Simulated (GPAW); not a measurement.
# A Ga chain with an H atom on top of one atom: relaxation, then transmission at several levels

Aim: the conductance of a Ga chain with an H atom on top of one atom after relaxation, and whether geometry, basis or functional moves it most.

Calculated with GPAW 26.7.0; GPAW LCAO, PAW setups; relaxation of the junction within the symmetry of its start, lead ends held, in the first sound run; inputs show where later runs differ.

### Step 1. The structure

The cell holds 14 atoms: 13 Ga and 1 H. Cell: a = 9.000 Å, b = 9.000 Å, c = 33.150 Å, α = 90.0°, β = 90.0°, γ = 90.0°. Regions: left lead, 6 atoms (6 Ga); channel, 2 atoms (1 Ga and 1 H); right lead, 6 atoms (6 Ga). Vacuum lies along a and b. The structure is stacked along c, and the current runs across the ab planes.

Coordinates:

```cif
data_structure
_symmetry_space_group_name_H-M 'P 1'
_symmetry_Int_Tables_number 1
_cell_length_a 9.0000
_cell_length_b 9.0000
_cell_length_c 33.1500
_cell_angle_alpha 90.000
_cell_angle_beta 90.000
_cell_angle_gamma 90.000
_cell_volume 2685.15
loop_
_atom_site_label
_atom_site_type_symbol
_atom_site_fract_x
_atom_site_fract_y
_atom_site_fract_z
_atom_site_occupancy
Ga1 Ga 0.50000 0.50000 0.03846 1
Ga2 Ga 0.50000 0.50000 0.11538 1
Ga3 Ga 0.50000 0.50000 0.19231 1
Ga4 Ga 0.50000 0.50000 0.26923 1
Ga5 Ga 0.50000 0.50000 0.34615 1
Ga6 Ga 0.50000 0.50000 0.42308 1
Ga7 Ga 0.50000 0.50000 0.50000 1
H8 H 0.65554 0.50000 0.50000 1
Ga9 Ga 0.50000 0.50000 0.57692 1
Ga10 Ga 0.50000 0.50000 0.65385 1
Ga11 Ga 0.50000 0.50000 0.73077 1
Ga12 Ga 0.50000 0.50000 0.80769 1
Ga13 Ga 0.50000 0.50000 0.88462 1
Ga14 Ga 0.50000 0.50000 0.96154 1
```

### Step 2. Relaxing the atoms

Transmission follows bond lengths closely, so the atoms between the held lead ends are relaxed first, within whatever symmetry the start has.

Contents of run.py:

```python
import json
from ase import Atoms
from ase.constraints import FixAtoms
from ase.optimize import BFGS
from gpaw import GPAW, FermiDirac

device = Atoms(
    ['Ga', 'Ga', 'Ga', 'Ga', 'Ga', 'Ga', 'Ga', 'H', 'Ga', 'Ga', 'Ga', 'Ga', 'Ga', 'Ga'],
    positions=[
        [4.50000, 4.50000, 1.27500],
        [4.50000, 4.50000, 3.82500],
        [4.50000, 4.50000, 6.37500],
        [4.50000, 4.50000, 8.92500],
        [4.50000, 4.50000, 11.47500],
        [4.50000, 4.50000, 14.02500],
        [4.50000, 4.50000, 16.57500],
        [5.89990, 4.50000, 16.57500],
        [4.50000, 4.50000, 19.12500],
        [4.50000, 4.50000, 21.67500],
        [4.50000, 4.50000, 24.22500],
        [4.50000, 4.50000, 26.77500],
        [4.50000, 4.50000, 29.32500],
        [4.50000, 4.50000, 31.87500]],
    cell=[[9.0, 0.0, 0.0], [0.0, 9.0, 0.0], [0.0, 0.0, 33.15]],
    pbc=True)

device.set_constraint(FixAtoms([0, 1, 2, 3, 4, 9, 10, 11, 12, 13]))
device.calc = GPAW(mode='lcao', basis='dzp', xc='PBE', h=0.18,
                   kpts={'size': (1, 1, 3), 'gamma': True},
                   symmetry={'tolerance': 1e-3, 'extra_ids': [1, 1, 1, 1, 1, 0, 0, 0, 0, 1, 1, 1, 1, 1]},
                   occupations=FermiDirac(0.1), maxiter=250,
                   mixer=dict(beta=0.1, nmaxold=8, weight=100.0),
                   convergence=dict(density=0.0001), txt='relax.txt')
path = []
opt = BFGS(device, maxstep=0.15)
opt.attach(lambda: path.append((device.get_potential_energy(), device.positions.tolist(), device.get_forces().tolist())))
relaxed = bool(opt.run(fmax=0.05, steps=50))
json.dump(dict(relaxed=relaxed, path=path, positions=device.positions.tolist(), moments=device.get_magnetic_moments().tolist(),
               forces=device.get_forces(apply_constraint=False).tolist()), open('result.json', 'w'))
```

The run is started by

```bash
$ OMP_NUM_THREADS=1 OPENBLAS_NUM_THREADS=1 python run.py
```

The program printed:

```text
Step          Energy          fmax
BFGS:    0      -22.307778        5.536783
BFGS:    1      -22.832562        1.862385
BFGS:    2      -22.927005        0.778678
BFGS:    3      -22.952245        0.185702
BFGS:    4      -22.954958        0.138736
BFGS:    5      -22.955837        0.118119
BFGS:    6      -22.956922        0.100131
BFGS:    7      -22.957874        0.087533
BFGS:    8      -22.958412        0.047753
```

Elapsed: 6.4 min, on 1 thread of Arm Neoverse V1, shared host; peak memory 1.5 GiB.

The steps of the relaxation:

```csv
step,energy less that of the first step (eV),largest force (eV/Å)
1,0.0000,5.5368
2,-0.5236,1.8624
3,-0.6175,0.7787
4,-0.6424,0.1857
5,-0.6451,0.1387
6,-0.6460,0.1181
7,-0.6472,0.1001
8,-0.6483,0.0875
9,-0.6490,0.0478
```

The atoms that moved most (Å):

```csv
atom,dx,dy,dz,length
H8,0.164,0.000,0.000,0.164
Ga7,-0.143,0.000,0.000,0.143
Ga9,0.007,0.000,-0.041,0.042
Ga6,0.007,0.000,0.041,0.042
```

The relaxation lowered the energy of the cell by 0.649 eV (energies extrapolated to zero smearing; the optimiser's log prints free energies). The largest force left on a free atom is 0.048 eV/Å.

### Step 3. Double-zeta polarised basis

The script solves lead and junction separately, takes H and S in the orbital basis, and joins semi-infinite leads through their self-energies; the dzp basis is the working standard.

This step: GPAW LCAO, PAW setups; Landauer transmission from Green's functions with principal layers (ASE), zero bias (GPAW 26.7.0).

Contents of run.py:

```python
import json
import numpy as np
from ase import Atoms
from ase.transport.calculators import TransportCalculator
from gpaw import GPAW, FermiDirac
from gpaw.lcao.tools import get_lcao_hamiltonian
from scipy.linalg import eigh

# The junction with lead layers at both ends, along the third cell vector
device = Atoms(
    ['Ga', 'Ga', 'Ga', 'Ga', 'Ga', 'Ga', 'Ga', 'H', 'Ga', 'Ga', 'Ga', 'Ga', 'Ga', 'Ga'],
    positions=[
        [4.50000, 4.50000, 1.27500],
        [4.50000, 4.50000, 3.82500],
        [4.50000, 4.50000, 6.37500],
        [4.50000, 4.50000, 8.92500],
        [4.50000, 4.50000, 11.47500],
        [4.50735, 4.50000, 14.06611],
        [4.35666, 4.50000, 16.57500],
        [6.06419, 4.50000, 16.57500],
        [4.50735, 4.50000, 19.08389],
        [4.50000, 4.50000, 21.67500],
        [4.50000, 4.50000, 24.22500],
        [4.50000, 4.50000, 26.77500],
        [4.50000, 4.50000, 29.32500],
        [4.50000, 4.50000, 31.87500]],
    cell=[[9.0, 0.0, 0.0], [0.0, 9.0, 0.0], [0.0, 0.0, 33.15]],
    pbc=True)

# One principal layer of the lead: the first 3 atoms of the device
lead = Atoms(
    ['Ga', 'Ga', 'Ga'],
    positions=[
        [4.50000, 4.50000, 1.27500],
        [4.50000, 4.50000, 3.82500],
        [4.50000, 4.50000, 6.37500]],
    cell=[[9.0, 0.0, 0.0], [0.0, 9.0, 0.0], [0.0, 0.0, 7.65]],
    pbc=True)

settings = dict(mode='lcao', basis='dzp', xc='PBE', h=0.2,
                occupations=FermiDirac(0.1), maxiter=250,
                mixer=dict(beta=0.1, nmaxold=8, weight=100.0),
                convergence=dict(density=0.0001))
energies = np.arange(-2, 2 + 1e-9, 0.025)
eta = 0.0001
n1, n2 = 1, 1
# k and -k transmit alike, so half of the mesh across the current serves
mesh = [(i, j) for i in range(n1) for j in range(n2) if (i, j) <= (-i % n1, -j % n2)]
weights = np.array([1 if (i, j) == (-i % n1, -j % n2) else 2 for i, j in mesh]) / (n1 * n2)

# [... helper functions left out ...]
fermi_lead = ground_state(lead, (1, 1, 15), 'lead.txt')
fermi_device = ground_state(device, (1, 1, 3), 'device.txt')
# [... loop over the mesh left out, but for ...]
        # Shift the lead onto the potential of the device's first layer
        shift = ((H[:, 0, 0] - H0[:, 0, 0]) / S0[0, 0]).real.mean()
# [...]
kT = 8.617333e-5 * 300
bias = [0.1, 0.2, 0.5, 1.0, 1.5, 2.0]
# [... integrals and printing left out ...]
```

The program printed:

```text
basis functions: device 174, principal layer 39
Fermi level: lead -2.8498 eV, device -2.8615 eV; lead shifted by -0.0141 eV
largest coupling past the next layer 6.03e-05 eV, largest misfit of the first layer 0.018 eV
  E-E_F (eV)   T (one spin)  [channel counts left out]
    -2.000    1.9515e-01
    -1.975    1.5364e-01
    -1.950    1.1352e-01
    -1.925    7.6479e-02
    -1.900    4.4492e-02
    -1.875    1.9739e-02
    -1.850    4.3563e-03
    -1.825    1.3053e-04
    -1.800    8.1572e-03
    -1.775    2.8561e-02
    -1.750    6.0363e-02
    -1.725    1.0155e-01
    -1.700    1.4931e-01
    -1.675    2.0034e-01
    -1.650    2.5110e-01
    -1.625    2.9772e-01
[...]
1.825    2.3148e+00
     1.850    2.3147e+00
     1.875    2.3144e+00
     1.900    2.3140e+00
     1.925    2.3135e+00
     1.950    2.3128e+00
     1.975    2.3119e+00
     2.000    2.3108e+00
conductance at 300 K: 2.1189 G0 a cell; thermopower -0.5638 uV/K
current from the zero-bias T(E) at 0.1 V: 16.412 uA
current from the zero-bias T(E) at 0.2 V: 32.791 uA
current from the zero-bias T(E) at 0.5 V: 80.315 uA
current from the zero-bias T(E) at 1.0 V: 143.17 uA
current from the zero-bias T(E) at 1.5 V: 204.96 uA
current from the zero-bias T(E) at 2.0 V: 267.46 uA
```

Wall time 50 s (1 thread); peak memory 1.1 GiB.

This step gave:

| Quantity | Value |
| --- | --- |
| conductance | 2.119 G₀ |
| largest coupling past the next principal layer | 6.03e-5 eV |
| largest misfit of the first principal layer | 0.01826 eV |
| shift that aligns the lead | -0.01413 eV |
| basis functions of the junction | 174 |
| basis functions of a principal layer | 39 |
| transmission at the Fermi level (one spin) | 2.120 |

One spin. Transmission, zone mean against energy, zero at the Fermi level:

```csv
energy (eV),"transmission, zone mean"
-2.000,0.195
-1.900,0.0445
-1.800,0.00816
-1.700,0.149
-1.600,0.336
-1.575,0.357
-1.500,2.2e-4
-1.400,0.901
-1.300,0.916
-1.200,0.944
-1.100,0.964
-1.000,0.978
-0.900,0.986
-0.800,0.992
-0.700,0.995
-0.600,0.997
-0.500,0.999
-0.400,0.999
-0.300,0.999
-0.200,2.03
-0.100,2.10
0.000,2.12
0.100,2.13
0.200,2.14
0.300,2.14
0.400,2.15
0.500,2.17
0.600,2.19
0.700,2.21
0.800,2.23
0.900,2.25
1.000,2.26
1.100,2.28
1.200,2.29
1.300,2.29
1.400,2.30
1.500,2.31
1.600,2.31
1.700,2.31
1.800,2.31
1.900,2.31
2.000,2.31
```

Not self-consistent under bias; the bias window is split evenly. The current through one cell, from the zero-bias transmission by bias:

```csv
bias (V),"current through one cell, from the zero-bias transmission (μA)"
0.100,16.4
0.200,32.8
0.500,80.3
1.000,143
1.500,205
2.000,267
```

Transmission of the three most open eigenchannels against energy, zero at the Fermi level:

```csv
energy (eV),channel 1,channel 2,channel 3
-2.000,0.195,8.8e-12,0
-1.800,0.00816,8.6e-12,0
-1.600,0.336,8.1e-12,0
-1.400,0.901,7.8e-12,0
-1.200,0.944,7.4e-12,0
-1.000,0.978,7.0e-12,0
-0.800,0.992,6.7e-12,0
-0.600,0.997,6.3e-12,0
-0.400,0.999,5.9e-12,0
-0.200,0.999,0.994,0.0380
0.000,0.999,0.973,0.149
0.200,0.999,0.956,0.180
0.400,0.998,0.959,0.196
0.600,0.997,0.975,0.216
0.800,0.996,0.986,0.244
1.000,0.995,0.988,0.279
1.200,0.994,0.984,0.308
1.400,0.993,0.981,0.328
1.600,0.991,0.979,0.341
1.800,0.990,0.976,0.349
2.000,0.989,0.970,0.352
```

Couplings past the next layer reach 6.0e-5 eV, small enough to drop; the matrix elements of the cell's first layer differ from the bulk lead's by up to 0.018 eV. That layer keeps its own values in the calculation, and only beyond it is the lead taken as perfect. The Fermi levels of lead and junction count from different zeros of potential, one for each periodic cell; with both set to zero, the small remaining shift is what aligns them. By hand: G = 2.119 × 77.48 μS = 164 μS, a resistance of 6.09 kΩ; at 0.1 V a linear junction would pass 16.4 μA, and the integral over the bias window gives 16.4 μA.

### Step 4. GPAW, szp: basis = "szp(dzp)"

One radial function a shell plus polarisation makes the matrices smaller; the question is what that costs.

Changes to run.py since step 3:

```diff
@@ -39,3 +39,3 @@
 
-settings = dict(mode='lcao', basis='dzp', xc='PBE', h=0.2,
+settings = dict(mode='lcao', basis='szp(dzp)', xc='PBE', h=0.2,
                 occupations=FermiDirac(0.1), maxiter=250,
```

The program printed:

```text
basis functions: device 121, principal layer 27
Fermi level: lead -3.1746 eV, device -3.2044 eV; lead shifted by -0.0182 eV
largest coupling past the next layer 5.81e-05 eV, largest misfit of the first layer 0.020 eV
  E-E_F (eV)   T (one spin)  channels
    -2.000    1.0567e-01    1.0000
    -1.975    7.4650e-02    1.0000
    -1.950    4.7907e-02    1.0000
    -1.925    2.6494e-02    1.0000
    -1.900    1.1217e-02    1.0000
    -1.875    2.4595e-03    1.0000
    -1.850    2.1061e-05    1.0000
    -1.825    2.9850e-03    1.0000
    -1.800    9.6027e-03    1.0000
    -1.775    1.7153e-02    1.0000
    -1.750    2.1644e-02    1.0000
    -1.725    1.7044e-02    1.0000
    -1.700    7.0897e-07    0.0000
    -1.675    2.4030e-07    0.0000
    -1.650    3.6357e-07    0.0000
    -1.625    1.0841e-06    0.0000
[...]
1.825    2.3294e+00    3.0000
     1.850    2.3293e+00    3.0000
     1.875    2.3290e+00    3.0000
     1.900    2.3285e+00    3.0000
     1.925    2.3278e+00    3.0000
     1.950    2.3270e+00    3.0000
     1.975    2.3260e+00    3.0000
     2.000    2.3248e+00    3.0000
conductance at 300 K: 2.1061 G0 a cell; thermopower -0.6097 uV/K
current from the zero-bias T(E) at 0.1 V: 16.315 uA
current from the zero-bias T(E) at 0.2 V: 32.6 uA
current from the zero-bias T(E) at 0.5 V: 79.177 uA
current from the zero-bias T(E) at 1.0 V: 141.37 uA
current from the zero-bias T(E) at 1.5 V: 203.27 uA
current from the zero-bias T(E) at 2.0 V: 266.03 uA
```

The job ended after 44 s (1 thread; peak memory 1.1 GiB).

Numbers from this step:

| Property | Result |
| --- | --- |
| conductance | 2.106 G₀ |
| largest coupling past the next principal layer | 5.81e-5 eV |
| largest misfit of the first principal layer | 0.02047 eV |
| shift that aligns the lead | -0.01815 eV |
| basis functions of the junction | 121 |
| basis functions of a principal layer | 27 |
| transmission at the Fermi level (one spin) | 2.107 |
| open channels of the lead at the Fermi level (one spin) | 3 |

One spin. Transmission, zone mean against energy, zero at the Fermi level:

energy (eV), transmission, zone mean and a bar:
```
   -2.000       0.11 #
   -1.800       0.01 
   -1.600       0.00 
   -1.400       0.97 ############
   -1.200       0.97 ############
   -1.000       0.98 #############
   -0.800       0.99 #############
   -0.600       1.00 #############
   -0.400       1.00 #############
   -0.200       2.01 ##########################
    0.000       2.11 ###########################
    0.200       2.13 ###########################
    0.400       2.15 ############################
    0.600       2.19 ############################
    0.800       2.24 #############################
    1.000       2.27 #############################
    1.200       2.30 ##############################
    1.400       2.31 ##############################
    1.600       2.32 ##############################
    1.800       2.33 ##############################
    2.000       2.32 ##############################
```

Crossings of the lead's bands, unfolded to its shortest repeat. The open channels, zone mean by energy, zero at the Fermi level:

```csv
energy (eV),"open channels, zone mean"
-2.000,1
-1.800,1
-1.600,0
-1.400,1
-1.200,1
-1.000,1
-0.800,1
-0.600,1
-0.400,1
-0.200,3
0.000,3
0.200,3
0.400,3
0.600,3
0.800,3
1.000,3
1.200,3
1.400,3
1.600,3
1.800,3
2.000,3
```

Not self-consistent under bias; the bias window is split evenly. Table of current through one cell, from the zero-bias transmission by bias:

```csv
bias (V),"current through one cell, from the zero-bias transmission (μA)"
0.100,16.3
0.200,32.6
0.500,79.2
1.000,141
1.500,203
2.000,266
```

Table of transmission of the three most open eigenchannels by energy, zero at the Fermi level:

```csv
energy (eV),channel 1,channel 2,channel 3
-2.000,0.106,0,0
-1.800,0.00960,0,0
-1.600,1.7e-5,0,0
-1.400,0.965,0,0
-1.200,0.968,0,0
-1.000,0.984,0,0
-0.800,0.993,0,0
-0.600,0.997,0,0
-0.400,0.999,0,0
-0.200,0.999,0.990,0.0236
0.000,0.999,0.969,0.139
0.200,0.999,0.958,0.174
0.400,0.998,0.961,0.196
0.600,0.998,0.979,0.216
0.800,0.997,0.989,0.249
1.000,0.996,0.989,0.288
1.200,0.995,0.985,0.319
1.400,0.994,0.982,0.339
1.600,0.993,0.980,0.352
1.800,0.991,0.976,0.362
2.000,0.990,0.970,0.365
```

The conductance, 2.11 G₀, lies 0.6 % below that of the dzp run.

### Step 5. GPAW, sz: basis = "sz(dzp)"

The minimal basis is the cheapest rung: no second zeta and no polarisation.

Changes to run.py since step 4:

```diff
@@ -39,3 +39,3 @@
 
-settings = dict(mode='lcao', basis='szp(dzp)', xc='PBE', h=0.2,
+settings = dict(mode='lcao', basis='sz(dzp)', xc='PBE', h=0.2,
                 occupations=FermiDirac(0.1), maxiter=250,
```

The program printed:

```text
basis functions: device 53, principal layer 12
Fermi level: lead -3.2329 eV, device -3.2715 eV; lead shifted by -0.0178 eV
largest coupling past the next layer 5.75e-05 eV, largest misfit of the first layer 0.022 eV
  E-E_F (eV)   T (one spin)  [channel counts left out]
    -2.000    8.9742e-02
    -1.975    6.2056e-02
    -1.950    3.8763e-02
[...]
1.975    2.2976e+00
     2.000    2.2961e+00
conductance at 300 K: 2.0992 G0 a cell; thermopower -0.5329 uV/K
current from the zero-bias T(E) at 0.1 V: 16.261 uA
current from the zero-bias T(E) at 0.2 V: 32.494 uA
current from the zero-bias T(E) at 0.5 V: 78.957 uA
current from the zero-bias T(E) at 1.0 V: 141.06 uA
current from the zero-bias T(E) at 1.5 V: 202.65 uA
current from the zero-bias T(E) at 2.0 V: 264.99 uA
```

Wall time 30 s (1 thread); peak memory 0.96 GiB.

Numbers from this step:

- conductance: 2.099 G₀
- largest coupling past the next principal layer: 5.75e-5 eV
- largest misfit of the first principal layer: 0.02193 eV
- shift that aligns the lead: -0.01779 eV
- basis functions of the junction: 53
- basis functions of a principal layer: 12
- transmission at the Fermi level (one spin): 2.100

One spin. Table of transmission, zone mean by energy, zero at the Fermi level:

energy (eV), transmission, zone mean and a bar:
```
   -2.000       0.09 #
   -1.900       0.01 
   -1.800       0.01 
   -1.700       0.00 
   -1.600       0.00 
   -1.500       0.96 #############
   -1.400       0.93 ############
   -1.300       0.94 ############
   -1.200       0.96 ############
   -1.100       0.97 #############
   -1.000       0.98 #############
   -0.900       0.99 #############
   -0.800       0.99 #############
   -0.700       0.99 #############
   -0.600       1.00 #############
   -0.500       1.00 #############
   -0.400       1.00 #############
   -0.300       1.00 #############
   -0.200       2.01 ##########################
   -0.100       2.08 ###########################
    0.000       2.10 ###########################
    0.100       2.11 ############################
    0.200       2.12 ############################
    0.300       2.13 ############################
    0.400       2.19 #############################
    0.500       2.16 ############################
    0.600       2.18 ############################
    0.700       2.20 #############################
    0.800       2.22 #############################
    0.900       2.24 #############################
    1.000       2.25 #############################
    1.100       2.27 ##############################
    1.200       2.28 ##############################
    1.300       2.29 ##############################
    1.400       2.29 ##############################
    1.500       2.30 ##############################
    1.600       2.30 ##############################
    1.700       2.30 ##############################
    1.800       2.30 ##############################
    1.900       2.30 ##############################
    2.000       2.30 ##############################
```

The conductance, 2.10 G₀, lies 0.9 % below that of the dzp run.

### Step 6. RPBE in the dzp basis: xc = "RPBE"

Back in the dzp basis, the functional changes from PBE to RPBE, to set the spread between functionals beside that between bases.

Changes to run.py since step 5:

```diff
@@ -39,3 +39,3 @@
 
-settings = dict(mode='lcao', basis='sz(dzp)', xc='PBE', h=0.2,
+settings = dict(mode='lcao', basis='dzp', xc='RPBE', h=0.2,
                 occupations=FermiDirac(0.1), maxiter=250,
```

The program printed:

```text
basis functions: device 174, principal layer 39
Fermi level: lead -2.7535 eV, device -2.7638 eV; lead shifted by -0.0127 eV
largest coupling past the next layer 6.04e-05 eV, largest misfit of the first layer 0.017 eV
  E-E_F (eV)   T (one spin)  [channel counts left out]
    -2.000    1.4102e-01
    -1.975    1.0078e-01
    -1.950    6.4233e-02
[...]
1.975    2.2990e+00
     2.000    2.2980e+00
conductance at 300 K: 2.1035 G0 a cell; thermopower -0.4238 uV/K
current from the zero-bias T(E) at 0.1 V: 16.294 uA
current from the zero-bias T(E) at 0.2 V: 32.558 uA
current from the zero-bias T(E) at 0.5 V: 79.837 uA
current from the zero-bias T(E) at 1.0 V: 142.37 uA
current from the zero-bias T(E) at 1.5 V: 203.87 uA
current from the zero-bias T(E) at 2.0 V: 266.1 uA
```

Wall time 53 s (1 thread); peak memory 1.1 GiB.

Numbers from this step:

- conductance: 2.104 G₀
- largest coupling past the next principal layer: 6.04e-5 eV
- largest misfit of the first principal layer: 0.01685 eV
- shift that aligns the lead: -0.01270 eV
- basis functions of the junction: 174
- basis functions of a principal layer: 39
- transmission at the Fermi level (one spin): 2.105

The conductance, 2.10 G₀, lies 0.7 % below that of the dzp run.

(Part 1 of 2 ends here.)

[Logs are printed without paths, hosts, clocks, repeated set-up lines and the standing remarks that a program may print on its own settings, such as how far it seeks lower states.]

[Hosts, paths, dates, database ids (printed as entryN), source tags and the programs' standing remarks are cut or masked in the printed files.]
